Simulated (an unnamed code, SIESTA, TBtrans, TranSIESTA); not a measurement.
# Transport through 5 layers of Ag in Ta(110), on the host's in-plane sites

Which level of theory is enough for the transmission of 5 layers of Ag in Ta(110), on the host's in-plane sites? The current runs along the third cell vector; the first and last atoms are layers of the leads.

Program: SIESTA 5.4.2, TranSIESTA 5.4.2, TBtrans 5.4.2 and the unnamed code. Level of theory: PBE, numerical atomic orbitals (DZP), PseudoDojo norm-conserving files converted to PSML; other levels are named step by step, in the first sound run; inputs show where later runs differ. Results are calculated unless marked as measured.

## 1. Starting point

The cell holds 18 atoms: 13 Ta and 5 Ag. Its edges and angles: a = 3.320 Å, b = 2.875 Å, c = 41.982 Å, α = 90.0°, β = 90.0°, γ = 54.7°. Regions: left electrode layer, 4 atoms (4 Ta); scattering region, 10 atoms (5 Ta and 5 Ag); right electrode layer, 4 atoms (4 Ta). The structure's axis is c.

As a file:

```cif
data_structure
_symmetry_space_group_name_H-M 'P 1'
_symmetry_Int_Tables_number 1
_cell_length_a 3.3200
_cell_length_b 2.8752
_cell_length_c 41.9816
_cell_angle_alpha 90.000
_cell_angle_beta 90.000
_cell_angle_gamma 54.736
_cell_volume 327.21
loop_
_atom_site_label
_atom_site_type_symbol
_atom_site_fract_x
_atom_site_fract_y
_atom_site_fract_z
_atom_site_occupancy
Ta1 Ta 0.00000 0.00000 0.02796 1
Ta2 Ta 0.50000 0.00000 0.08388 1
Ta3 Ta 0.00000 0.00000 0.13980 1
Ta4 Ta 0.50000 0.00000 0.19572 1
Ta5 Ta 0.00000 0.00000 0.25164 1
Ta6 Ta 0.50000 0.00000 0.30756 1
Ag7 Ag 0.00000 0.00000 0.36282 1
Ag8 Ag 0.50000 0.00000 0.41743 1
Ag9 Ag 0.00000 0.00000 0.47204 1
Ag10 Ag 0.50000 0.00000 0.52665 1
Ag11 Ag 0.00000 0.00000 0.58126 1
Ta12 Ta 0.50000 0.00000 0.63652 1
Ta13 Ta 0.00000 0.00000 0.69244 1
Ta14 Ta 0.50000 0.00000 0.74836 1
Ta15 Ta 0.00000 0.00000 0.80428 1
Ta16 Ta 0.50000 0.00000 0.86020 1
Ta17 Ta 0.00000 0.00000 0.91612 1
Ta18 Ta 0.50000 0.00000 0.97204 1
```

## 2. Bulk run of the lead

First the electrode alone: a periodic run of one principal layer, saved for the self-energies. Its Fermi level is the reference for all that follows.

ELEC.fdf

```
SystemLabel ELEC
NumberOfAtoms 4
NumberOfSpecies 2
%block ChemicalSpeciesLabel
  1 73 Ta
  2 47 Ag
%endblock ChemicalSpeciesLabel
LatticeConstant 1.0 Ang
%block LatticeVectors
  3.320000 0.000000 0.000000
  1.660000 2.347595 0.000000
  0.000000 0.000000 9.390378
%endblock LatticeVectors
AtomicCoordinatesFormat Ang
%block AtomicCoordinatesAndAtomicSpecies
  0.000000 0.000000 1.173797 1
  1.660000 0.000000 3.521392 1
  0.000000 0.000000 5.868986 1
  1.660000 0.000000 8.216581 1
%endblock AtomicCoordinatesAndAtomicSpecies
XC.Functional GGA
XC.Authors PBE
PAO.BasisSize DZP
PAO.EnergyShift 0.01 Ry
PAO.SplitNorm 0.15
Mesh.Cutoff 300 Ry
ElectronicTemperature 300 K
Spin non-polarized
MaxSCFIterations 200
SCF.MustConverge true
SCF.DM.Tolerance 0.0001
SCF.H.Tolerance 0.001 eV
SCF.Mixer.Method Pulay
SCF.Mixer.Weight 0.05
SCF.Mixer.History 10
WriteMullikenPop 1
%block kgrid.MonkhorstPack
  8 0 0 0.0
  0 10 0 0.0
  0 0 10 0.0
%endblock kgrid.MonkhorstPack
Diag.ParallelOverK true
TS.HS.Save true
TS.DE.Save true
```

Started as:

```
$ OMP_NUM_THREADS=1 mpirun -n 4 siesta ELEC.fdf > dzp.lead.out
```

Log:

```text
[set-up: chosen lines alone; mixer, timer, moment and ruler lines and repeats of a warning are left out throughout]
                           *  WELCOME TO SIESTA  *
reinit: Reading from file ELEC.fdf
reinit: System Label: ELEC
Semicore shell(s) with  8 electrons included in the valence for Ta
Semicore shell(s) with  8 electrons included in the valence for Ag
%block PAO.Basis                 # Define Basis set
# WARNING: This information might be incomplete!
Ta                    5                    # Species label, number of l-shells
 n=5   0   1                         # n, l, Nzeta
   2.856
   1.000
 n=6   0   2                         # n, l, Nzeta
   6.776      5.012
   1.000      1.000
 n=5   1   1                         # n, l, Nzeta
   3.407
   1.000
 n=6   1   1                         # n, l, Nzeta
   6.776
   1.000
 n=5   2   2                         # n, l, Nzeta
   6.057      4.231
   1.000      1.000
Ag                    5                    # Species label, number of l-shells
 n=4   0   1                         # n, l, Nzeta
   2.481
   1.000
 n=5   0   2                         # n, l, Nzeta
   6.899      5.057
   1.000      1.000
 n=4   1   1                         # n, l, Nzeta
   2.799
   1.000
 n=5   1   1                         # n, l, Nzeta
   6.899
   1.000
 n=4   2   2                         # n, l, Nzeta
   4.369      2.859
   1.000      1.000
%endblock PAO.Basis
siesta: System type = bulk
initatomlists: Number of atoms, orbitals, and projectors:      4    76   128
redata: Spin configuration                          = none
redata: Mesh Cutoff                                 =   300.0000 Ry
redata: Max. number of SCF Iter                     =      200
Total number of electrons:    52.000000
siesta: k-grid: Number of k-points = 449
Attempting to read DM from file... Failed...
InitMesh: MESH = 30 x 30 x 100 = 90000
InitMesh: Mesh cutoff (required, used) =   300.000   313.427 Ry
[...]
iscf     Eharris(eV)        E_KS(eV)     FreeEng(eV)     dDmax    Ef(eV) dHmax(eV)
   scf:    1    -7079.927842    -7081.007963    -7081.016782  0.720844 -2.813824  5.248391
   scf:    2    -7081.628960    -7081.320563    -7081.329777  0.018781 -2.865954  4.855027
   scf:    3    -7084.359888    -7083.174258    -7083.186789  0.197540 -3.557716  0.035679
   scf:    4    -7083.175753    -7083.175212    -7083.187538  0.004247 -3.542219  0.079827
   scf:    5    -7083.176728    -7083.175992    -7083.188099  0.010268 -3.558378  0.012624
   scf:    6    -7083.175999    -7083.175995    -7083.188099  0.000172 -3.558658  0.012148
   scf:    7    -7083.175970    -7083.175984    -7083.188109  0.000709 -3.561283  0.003071
   scf:    8    -7083.175961    -7083.175972    -7083.188109  0.000351 -3.562681  0.001378
mix: Pulay -- inversion failed, > SVD [rank/size] 4 / 7
   scf:    9    -7083.175979    -7083.175976    -7083.188110  0.000073 -3.562363  0.000185
SCF Convergence by DM+H criterion
max |DM_out - DM_in|         :     0.0000727453
max |H_out - H_in|      (eV) :     0.0001853732
SCF cycle converged after 9 iterations
[...]
siesta: E_KS(eV) =            -7083.1760
[...]
Max    0.000001    constrained
[...]
siesta: Final energy (eV):
siesta:  Band Struct. =   -1573.245281
siesta:       Kinetic =    1859.252811
siesta:       Hartree =     801.495377
siesta:         Edftu =       0.000000
siesta:       Eso     =       0.000000
siesta:    Ext. field =       0.000000
siesta:         Exch. =   -1497.517887
siesta:         Corr. =    -111.242733
siesta:     Bulk bias =       0.000000
siesta:   Exch.-corr. =   -1608.760619
siesta:  Ion-electron =   -3928.452402
siesta:       Ion-ion =   -4206.711143
siesta:       Ekinion =       0.000000
siesta: D3 dispersion =       0.000000
siesta:         Total =   -7083.175976
siesta:         Fermi =      -3.562363
[...]
WARNING: BASIS_ENTHALPY and BASIS_HARRIS_ENTHALPY files are deprecated. They will be removed in future releases.
[...]
Mulliken Atomic Populations:
Atom #   charge [q] valence [e]  Species
     1     0.000000   13.000000  Ta
     2    -0.000000   13.000000  Ta
     3     0.000000   13.000000  Ta
     4    -0.000000   13.000000  Ta
--------------------
 Total     0.000000
[...]
Job completed
Job completed
```

It took 12 s on 4 MPI ranks of Arm Neoverse V2, shared host; peak memory 0.74 GiB.

This step gave:

```yaml
free_energy: -7083.1881 eV
fermi_energy: -3.562 eV
orbitals: 76
largest_coupling_past_the_next_principal_layer: 0 eV
```

SIESTA lists orbital radii in bohr. The longest on the lead's atoms, 6.78 bohr, is 3.59 Å, so two such orbitals overlap up to 7.17 Å; the nearest atoms of layers two apart are 11.85 Å apart. The projectors of the pseudopotentials let the Hamiltonian reach a little farther than the overlap.

A principal layer may touch only the next one. The stored Hamiltonian has no element past the next layer.

## 3. The junction at zero bias, case PBE, DZP

This step: PBE, numerical atomic orbitals (DZP), PseudoDojo norm-conserving files converted to PSML; open system by non-equilibrium Green functions (TranSIESTA 5.4.2).

The scattering region is made self-consistent with the leads attached; the density comes from a contour in the complex plane, and the charge is free to flow in or out.

DEV.fdf

```
SystemLabel DEV
NumberOfAtoms 18
NumberOfSpecies 2
%block ChemicalSpeciesLabel
  1 73 Ta
  2 47 Ag
%endblock ChemicalSpeciesLabel
LatticeConstant 1.0 Ang
%block LatticeVectors
  3.320000 0.000000 0.000000
  1.660000 2.347595 0.000000
  0.000000 0.000000 41.981593
%endblock LatticeVectors
AtomicCoordinatesFormat Ang
%block AtomicCoordinatesAndAtomicSpecies
  0.000000 0.000000 1.173797 1
  1.660000 0.000000 3.521392 1
  0.000000 0.000000 5.868986 1
  1.660000 0.000000 8.216581 1
  0.000000 0.000000 10.564175 1
  1.660000 0.000000 12.911770 1
  0.000000 0.000000 15.231853 2
  1.660000 0.000000 17.524426 2
  0.000000 0.000000 19.816999 2
  1.660000 0.000000 22.109572 2
  0.000000 0.000000 24.402145 2
  1.660000 0.000000 26.722228 1
  0.000000 0.000000 29.069823 1
  1.660000 0.000000 31.417417 1
  0.000000 0.000000 33.765012 1
  1.660000 0.000000 36.112606 1
  0.000000 0.000000 38.460201 1
  1.660000 0.000000 40.807795 1
%endblock AtomicCoordinatesAndAtomicSpecies
XC.Functional GGA
XC.Authors PBE
PAO.BasisSize DZP
PAO.EnergyShift 0.01 Ry
PAO.SplitNorm 0.15
Mesh.Cutoff 300 Ry
ElectronicTemperature 300 K
Spin non-polarized
MaxSCFIterations 200
SCF.MustConverge true
SCF.DM.Tolerance 0.002
SCF.H.Tolerance 0.03 eV
TS.SCF.DM.Tolerance 0.0001
TS.SCF.H.Tolerance 2.205e-04 Ry
SCF.Mixer.Method Pulay
SCF.Mixer.Weight 0.05
SCF.Mixer.History 10
WriteMullikenPop 1
%block kgrid.MonkhorstPack
  8 0 0 0.0
  0 10 0 0.0
  0 0 2 0.0
%endblock kgrid.MonkhorstPack
%block TS.Elecs
  Left
  Right
%endblock TS.Elecs
%block TS.Elec.Left
  HS ELEC.TSHS
  DM-init bulk
  chemical-potential Left
  semi-inf-direction -A3
  electrode-position 1
  bulk true
  Eta 0.0001 eV
  Out-of-core true
  tbt.Out-of-core false
%endblock TS.Elec.Left
%block TS.Elec.Right
  HS ELEC.TSHS
  DM-init bulk
  chemical-potential Right
  semi-inf-direction +A3
  electrode-position end -1
  bulk true
  Eta 0.0001 eV
  Out-of-core true
  tbt.Out-of-core false
%endblock TS.Elec.Right
%block TS.ChemPots
  Left
  Right
%endblock TS.ChemPots
%block TS.ChemPot.Left
  mu V/2
  contour.eq
    begin
      C-Left
      T-Left
    end
%endblock TS.ChemPot.Left
%block TS.Contour.C-Left
  part circle
  from -110.0 eV + V/2 to -10 kT + V/2
  points 40
  method g-legendre
%endblock TS.Contour.C-Left
%block TS.Contour.T-Left
  part tail
  from prev to inf
  points 10
  method g-fermi
%endblock TS.Contour.T-Left
%block TS.ChemPot.Right
  mu -V/2
  contour.eq
    begin
      C-Right
      T-Right
    end
%endblock TS.ChemPot.Right
%block TS.Contour.C-Right
  part circle
  from -110.0 eV - V/2 to -10 kT - V/2
  points 40
  method g-legendre
%endblock TS.Contour.C-Right
%block TS.Contour.T-Right
  part tail
  from prev to inf
  points 10
  method g-fermi
%endblock TS.Contour.T-Right
TS.Elecs.Neglect.Principal true
TS.Contours.Eq.Pole 2.5 eV
%block TS.Contours.nEq
  neq
%endblock TS.Contours.nEq
%block TS.Contour.nEq.neq
  part line
  from -|V|/2 - 5 kT to |V|/2 + 5 kT
  delta 0.02 eV
  method mid-rule
%endblock TS.Contour.nEq.neq
Diag.ParallelOverK true
SaveElectrostaticPotential true
DM.UseSaveDM true
SolutionMethod transiesta
TS.Voltage 0 eV
TS.SCF.dQ.Converge false
TS.Contours.nEq.Eta 0.005 eV
```

Started as:

```
$ OMP_NUM_THREADS=1 mpirun -n 4 siesta DEV.fdf > dzp.scf0.out
```

Log:

```text
[set-up: chosen lines alone; mixer, timer, moment and ruler lines and repeats of a warning are left out throughout]
                           *  WELCOME TO SIESTA  *
reinit: Reading from file DEV.fdf
reinit: System Label: DEV
Semicore shell(s) with  8 electrons included in the valence for Ta
Semicore shell(s) with  8 electrons included in the valence for Ag
# WARNING: This information might be incomplete!
siesta: System type = bulk
initatomlists: Number of atoms, orbitals, and projectors:     18   342   506
redata: Spin configuration                          = none
redata: Mesh Cutoff                                 =   300.0000 Ry
redata: Max. number of SCF Iter                     =      200
Total number of electrons:   264.000000
siesta: k-grid: Number of k-points = 93
Electrode: Left has very few k-points in the semi-infinite direction, at least 20 is recommended.
ts: Voltage                                         =    0.0000 Volts
ts: Electronic temperature                          =  300.000000 K
ts: Solution method                                 =    BTD
ts:           >> Electrodes <<
ts: >> Left
ts:   Semi-infinite direction for electrode         = negative wrt. E3
ts:   Chemical shift                                =    0.000000 eV
ts:   Electronic temperature                        =  300.000000 K
ts:   Bulk H, S in electrode region                 =    T
ts: >> Right
ts:   Semi-infinite direction for electrode         = positive wrt. E3
ts:   Chemical shift                                =    0.000000 eV
ts:   Electronic temperature                        =  300.000000 K
ts:   Bulk H, S in electrode region                 =    T
ts:            >> Residual contour <<
ts:    Number of poles                              =   16
ts:          >> Equilibrium contour <<
 Left principal cell is perfect!
 Right principal cell is perfect!
Attempting to read DM, EDM from TSDE file... Failed...
Attempting to read DM from file... Failed...
transiesta: Initialization run using siesta
InitMesh: MESH = 30 x 30 x 450 = 405000
InitMesh: Mesh cutoff (required, used) =   300.000   317.548 Ry
[...]
iscf     Eharris(eV)        E_KS(eV)     FreeEng(eV)     dDmax    Ef(eV) dHmax(eV)
   scf:    1   -35714.901089   -41309.326577   -41309.364803  0.962443 -2.047808**********
   scf:    2   301904.329729    60491.359281    60491.340561 43.523465-24.743987**********
   scf:    3   -69828.822104   -41370.568493   -41370.629889 41.094594 -3.434814**********
   scf:    4   -42200.653385   -43769.301559   -43769.335897  2.581573 -2.386532274.096021
   scf:    5   -43245.622914   -43527.113223   -43527.146084  0.084756 -2.065355377.055175
   scf:    6   -44195.334865   -43930.563527   -43930.598815  0.155316 -2.686731201.359380
   scf:    7   -39049.349341   -42675.893983   -42675.924070  0.532023 -4.209117685.330745
   scf:    8    -6756.581104   -28529.652611   -28529.683102  1.862736 -7.264342**********
   scf:    9   -34114.462009   -31396.332554   -31396.365856  0.515693 -6.784590**********
   scf:   10   -30957.008188   -31177.139596   -31177.171307  0.057366 -6.819872**********
   scf:   11   -37923.125087   -34689.834265   -34689.868257  0.478659 -5.976120**********
   scf:   12   -41175.345134   -43867.204790   -43867.237878  1.084022 -2.361311280.150818
   scf:   13   -44114.412974   -44013.413595   -44013.448214  0.119826 -2.825482159.120459
   scf:   14   -44043.819455   -44029.631356   -44029.667854  0.049032 -2.875940150.951284
   scf:   15   -43858.446715   -44009.173571   -44009.213637  0.389074 -3.321034131.448922
   scf:   16   -44002.160848   -44088.428126   -44088.464315  0.343857 -3.476232 38.247694
   scf:   17   -44094.277100   -44098.599736   -44098.637555  0.145912 -3.745137 41.888569
   scf:   18   -44102.672631   -44101.101579   -44101.140381  0.089715 -4.065238 31.896721
   scf:   19   -44097.687785   -44099.668064   -44099.707035  0.022111 -4.048027 28.863512
   scf:   20   -44097.661310   -44102.294643   -44102.335911  0.072437 -4.278526 27.236062
   scf:   21   -44106.251686   -44104.912336   -44104.954253  0.021417 -4.311385  9.690417
   scf:   22   -44104.769403   -44105.213277   -44105.255166  0.013332 -4.338360  4.732860
   scf:   23   -44105.102160   -44105.270538   -44105.312326  0.008123 -4.344765  3.621579
   scf:   24   -44105.301745   -44105.288188   -44105.329879  0.001199 -4.353975  3.651941
[... further lines left out ...]
ts-q:   158.867    50.852     1.164    50.852     1.152  0.346E-01
ts-scf:    8   -48815.668956   -48816.741673   -48816.741673  0.011991 -4.461485  1.222818
ts-q:   158.840    50.852     1.145    50.852     1.142 -0.220E-01
ts-scf:    9   -48815.236510   -48816.043636   -48816.043636  0.007263 -4.461485  0.504068
ts-q:   158.849    50.852     1.152    50.852     1.146 -0.130E-02
ts-scf:   10   -48816.767505   -48816.393162   -48816.393162  0.003111 -4.461485  0.266492
ts-q:   158.853    50.852     1.150    50.852     1.149  0.394E-02
ts-scf:   11   -48816.571110   -48816.479798   -48816.479798  0.001163 -4.461485  0.329962
ts-q:   158.848    50.852     1.149    50.852     1.146 -0.591E-02
ts-scf:   12   -48816.258137   -48816.376272   -48816.376272  0.001505 -4.461485  0.203322
ts-q:   158.850    50.852     1.150    50.852     1.148 -0.136E-02
ts-scf:   13   -48816.501015   -48816.435578   -48816.435578  0.000711 -4.461485  0.157176
ts-q:   158.850    50.852     1.150    50.852     1.148 -0.462E-03
ts-scf:   14   -48816.419765   -48816.427083   -48816.427083  0.000820 -4.461485  0.065162
ts-q:   158.850    50.852     1.151    50.852     1.148  0.454E-03
ts-scf:   15   -48816.428030   -48816.426938   -48816.426938  0.000585 -4.461485  0.010751
ts-q:   158.850    50.852     1.151    50.852     1.148  0.148E-03
ts-scf:   16   -48816.417861   -48816.422611   -48816.422611  0.000070 -4.461485  0.018646
ts-q:   158.850    50.852     1.151    50.852     1.148  0.124E-03
ts-scf:   17   -48816.440844   -48816.431744   -48816.431744  0.000136 -4.461485  0.016548
ts-q:   158.850    50.852     1.151    50.852     1.147  0.549E-04
ts-scf:   18   -48816.432889   -48816.432365   -48816.432365  0.000076 -4.461485  0.008801
ts-q:   158.850    50.852     1.151    50.852     1.147  0.127E-03
ts-scf:   19   -48816.435857   -48816.434061   -48816.434061  0.000079 -4.461485  0.002823
SCF Convergence by DM+H criterion
max |DM_out - DM_in|         :     0.0000786327
max |H_out - H_in|      (eV) :     0.0028234767
     Q(TS) - Q(dev)          :     0.0001269621
SCF cycle converged after 19 iterations
[...]
siesta: E_KS(eV) =           -44105.2930
[...]
Max    0.564996    constrained
[...]
Max    0.564996    constrained
[...]
transiesta: Charge distribution, target =    264.00000
Total charge                  [Q]  :    264.00013
Device                        [D]  :    158.85007
Left                          [E1] :    50.85177
Left                 / device [C1] :     1.15083
Right                         [E2] :    50.85177
Right                / device [C2] :     1.14746
Other                         [O]  :      1.14823
Excess charge                [dQ]  :  1.26962E-04
[...]
siesta: Final energy (eV):
siesta:  Band Struct. =   -8528.608481
siesta:       Kinetic =   13239.735520
siesta:       Hartree =   28859.136962
siesta:         Edftu =       0.000000
siesta:       Eso     =       0.000000
siesta:    Ext. field =       0.000000
siesta:         Exch. =   -7842.961141
siesta:         Corr. =    -533.845555
siesta:     Bulk bias =       0.000000
siesta:   Exch.-corr. =   -8376.806696
siesta:  Ion-electron =  -73254.298744
siesta:       Ion-ion =   -4573.060065
siesta:       Ekinion =       0.000000
siesta: D3 dispersion =       0.000000
siesta:         Total =  -44105.293023
ts:         E-dN  =       0.000000
ts:     Band Stru =   -5303.673941
ts:       Kinetic =    9533.494870
ts:      Ion-elec =  -74259.199132
ts:         Total =  -48816.434061
siesta:         Fermi =      -4.461485
siesta: Atomic forces (eV/Ang):
siesta:      1   -0.000000   -0.000000    0.000696
siesta:      2   -0.000000   -0.000000    0.000895
siesta:      3   -0.000001    0.000000    0.031795
siesta:      4    0.000002    0.000001   -0.266252
siesta:      5   -0.000000   -0.000001    0.199676
siesta:      6    0.000002    0.000001   -0.564996
siesta:      7   -0.000002   -0.000001    0.128609
siesta:      8   -0.000000   -0.000000    0.056510
siesta:      9   -0.000000    0.000000   -0.002086
siesta:     10   -0.000000   -0.000000   -0.051635
siesta:     11   -0.000002   -0.000001   -0.132195
siesta:     12    0.000002    0.000001    0.560666
siesta:     13    0.000000    0.000000   -0.185388
siesta:     14   -0.000000   -0.000001   -0.033073
siesta:     15    0.000002    0.000001    0.288306
siesta:     16   -0.000001   -0.000000   -0.032432
siesta:     17   -0.000000   -0.000000   -0.000313
siesta:     18    0.000000    0.000000   -0.000134
siesta: ----------------------------------------
siesta:    Tot   -0.000000   -0.000000   -0.001350
[...]
WARNING: BASIS_ENTHALPY and BASIS_HARRIS_ENTHALPY files are deprecated. They will be removed in future releases.
[...]
Mulliken Atomic Populations:
Atom #   charge [q] valence [e]  Species
     1     0.000000   13.000000  Ta
     2    -0.000000   13.000000  Ta
     3    -0.000037   13.000037  Ta
     4    -0.001262   13.001262  Ta
     5     0.028858   12.971142  Ta
     6     0.022143   12.977857  Ta
     7    -0.056066   19.056066  Ag
     8     0.007139   18.992861  Ag
     9    -0.001623   19.001623  Ag
    10     0.007145   18.992855  Ag
    11    -0.056000   19.056000  Ag
    12     0.022104   12.977896  Ta
    13     0.028692   12.971308  Ta
    14    -0.001606   13.001606  Ta
    15     0.000408   12.999592  Ta
    16    -0.000023   13.000023  Ta
    17     0.000000   13.000000  Ta
    18    -0.000000   13.000000  Ta
--------------------
 Total    -0.000127
[...]
Job completed
Job completed
```

Run time: 5.3 min. Hardware: 4 MPI ranks; peak memory 1.1 GiB.

Numbers from this step:

| Property | Result |
| --- | --- |
| orbitals | 342 |
| excess charge of the open region | 1.27e-4 e |

The open region is not held to a fixed charge; it ends 1.3e-4 electron over neutrality, which is small.

(Continued in part 2 of 4.)

[Logs are printed without paths, hosts, clocks, repeated set-up lines and the standing remarks that a program may print on its own settings, such as how far it seeks lower states.]

[Hosts, paths, dates, database ids (printed as entryN), source tags and the programs' standing remarks are cut or masked in the printed files.]

[The hand estimate by Mott's formula is printed only where it lies within 25 % of the full integral.]
